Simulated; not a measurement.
## ZrSe2 monolayer (1T): optical mode 4 Eg to Bg single part against strain, fitted and tested on a withheld row

System: ZrSe2 monolayer (1T), 1 Zr and 2 Se in the cell.

Method: DFT PBE, scalar-relativistic, plane waves, PAW; PAW set soft_1. Settings shared by all rows: cutoff 420 eV. The width is clamped, so the contraction across the strain that a free sheet shows is left out. These are harmonic frequencies at zero temperature: anharmonic shifts, linewidths and thermal expansion are left out. The starting cell was built on a prototype and not taken from a measurement. Only the zone centre was solved, so an instability at another wavevector cannot show here. In a sheet the LO-TO splitting vanishes at the zone centre, so no such term is missing here.

Optical modes are counted from below at rest and tracked from member to member by their patterns, and modes that stay within 0.3 cm⁻¹ of each other stand once; the cell is clamped and the atoms are relaxed.

Results; the value marked ? is withheld:

| strain (%) | optical mode 4 Eg to Bg single part (cm⁻¹) |
| --- | --- |
| -3 | 138.77 |
| -2 | 139.01 |
| -1 | 139.25 |
| 0 | 139.42 |
| 1 | 139.62 |
| 2 | ? |
| 3 | 139.99 |
| 4 | 140.17 |
| 5 | 140.36 |

What optical mode 4 Eg to Bg single part should the row at strain = 2 % hold? Fit a suitable law to the other rows.

**Law.** A mode that keeps its pattern shifts smoothly with strain, linearly at first; a cubic holds the slope and its change. In symbols, ω = c0 + c1 x + c2 x² + c3 x³, x in %, with optical mode 4 Eg to Bg single part in cm⁻¹.

**Fit.** Least squares on 8 rows gives c0 = 139.434, c1 = 0.19426, c2 = -0.0061771 and c3 = 8.8984e-4.

| strain (%) | computed | fit | computed − fit |
| --- | --- | --- | --- |
| -3 | 138.77 | 138.772 | -0.002 |
| -2 | 139.01 | 139.014 | -0.004 |
| -1 | 139.25 | 139.233 | 0.017 |
| 0 | 139.42 | 139.434 | -0.014 |
| 1 | 139.62 | 139.623 | -0.003 |
| 3 | 139.99 | 139.985 | 0.005 |
| 4 | 140.17 | 140.169 | 0.001 |
| 5 | 140.36 | 140.362 | -0.002 |

At zero strain the mode shifts by 0.194 cm⁻¹, or 0.139 %, for each percent of strain.

**Prediction.** At strain = 2 % the law predicts 139.805 cm⁻¹. The computed value is 139.80 cm⁻¹, within one unit of its last digit of the prediction. The row lies between fitted rows, so this is an interpolation. The miss is of the size of the rounding of the printed values.

Wall times in the study that this comes from, which may hold more runs than are used here (PBE, ZrSe2, 3 atoms, cutoff 420 eV), all on 4 threads of AMD EPYC 9R45 (Zen 5), shared host:

| run | k-mesh | runs | wall time |
| --- | --- | --- | --- |
| cell relaxation | 6×6×1 | 1 | 3.9 s |
| cell relaxation | 12×12×1 | 2 | 6.1 to 7 s each |
| DFPT phonons | 12×12×1 | 9 | 36 to 61 s each |
| relaxation of atoms | 12×12×1 | 8 | 11 to 13 s each |

[Hosts, paths, dates, database ids (printed as entryN), source tags and the programs' standing remarks are cut or masked in the printed files.]
